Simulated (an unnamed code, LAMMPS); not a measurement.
# What went wrong? ionic liquid ethylpyridinium Br- with water at 450 K (195 atoms)

Program: the unnamed code. The cell: 63 C, 9 N, 106 H, 8 O and 9 Br.

The input, input.yaml:

```yaml
crystal:
  lattice:
    - [13.37051, 0.0, 0.0]
    - [0.0, 13.37051, 0.0]
    - [0.0, 0.0, 13.37051]
  atoms:
    - { symbol: C, position: [0.75252, 0.1699, 0.12435] }
    - { symbol: C, position: [0.71132, 0.06665, 0.12028] }
    - { symbol: "N", position: [0.79454, 0.98989, 0.10491] }
    - { symbol: C, position: [0.86475, 0.9745, 0.18282] }
    - { symbol: C, position: [0.94307, 0.9043, 0.17508] }
    - { symbol: C, position: [0.94223, 0.84173, 0.09157] }
    - { symbol: C, position: [0.85849, 0.84718, 0.02718] }
    - { symbol: C, position: [0.79147, 0.92464, 0.02958] }
    - { symbol: H, position: [0.77251, 0.19111, 0.1979] }
    - { symbol: H, position: [0.6922, 0.21656, 0.09935] }
    - { symbol: H, position: [0.81433, 0.17478, 0.07147] }
    - { symbol: H, position: [0.68055, 0.05548, 0.19944] }
    - { symbol: H, position: [0.65651, 0.04982, 0.05817] }
    - { symbol: H, position: [0.86188, 0.02847, 0.24635] }
    - { symbol: H, position: [0.00446, 0.90502, 0.23116] }
    - { symbol: H, position: [0.00058, 0.7861, 0.0819] }
    - { symbol: H, position: [0.86183, 0.80197, 0.95857] }
    - { symbol: H, position: [0.74709, 0.9337, 0.96522] }
    [... 171 atom lines left out ...]
    - { symbol: Br, position: [0.29762, 0.2941, 0.63454] }
    - { symbol: Br, position: [0.17928, 0.66096, 0.97725] }
    - { symbol: Br, position: [0.19315, 0.89719, 0.59202] }
    - { symbol: Br, position: [0.81742, 0.60417, 0.88194] }
    - { symbol: Br, position: [0.6198, 0.82119, 0.37646] }
    - { symbol: Br, position: [0.29018, 0.3824, 0.24031] }
kpoints:
  mp_grid: { grid: [1, 1, 1] }
hamiltonian:
  xc: pbe
  dispersion: d3bj
scf:
  occupations: { method: gaussian, width: 0.05 }
  eigensolver: { kind: { support_functions: { accuracy: tight } } }
  max_iter: 75
output:
  forces: true
```

Launch:

```console
dft run input.yaml --threads 8 --pin off --max-ram 15872MiB --backend cpu --events-out ev --progress --plain --runs-dir out
```

Output:

```text
Error: YAML parse error: error: line 209 column 47: unknown variant `tight`, expected one of low, medium, high
   --> <input>:209:47
    |
207 | scf:
208 |   occupations: { method: gaussian, width: 0.05 }
209 |   eigensolver: { kind: { support_functions: { accuracy: tight } } }
    |                                               ^ unknown variant `tight`, expected one of low, medium, high
210 |   max_iter: 75
211 | output:
    |
```

It took 0.03 s on 8 threads of AMD EPYC 7R13 (Zen 3), shared host; peak memory 0.03 GiB.

**Question.** What is wrong with this input, and how is it mended?

An unknown accuracy word: support_functions.accuracy = "tight".

The fix is to type low, medium or high.

The program refused it before any cycle.

[Logs are printed without paths, hosts, clocks, repeated set-up lines and the standing remarks that a program may print on its own settings, such as how far it seeks lower states.]

[Hosts, paths, dates, database ids (printed as entryN), source tags and the programs' standing remarks are cut or masked in the printed files.]
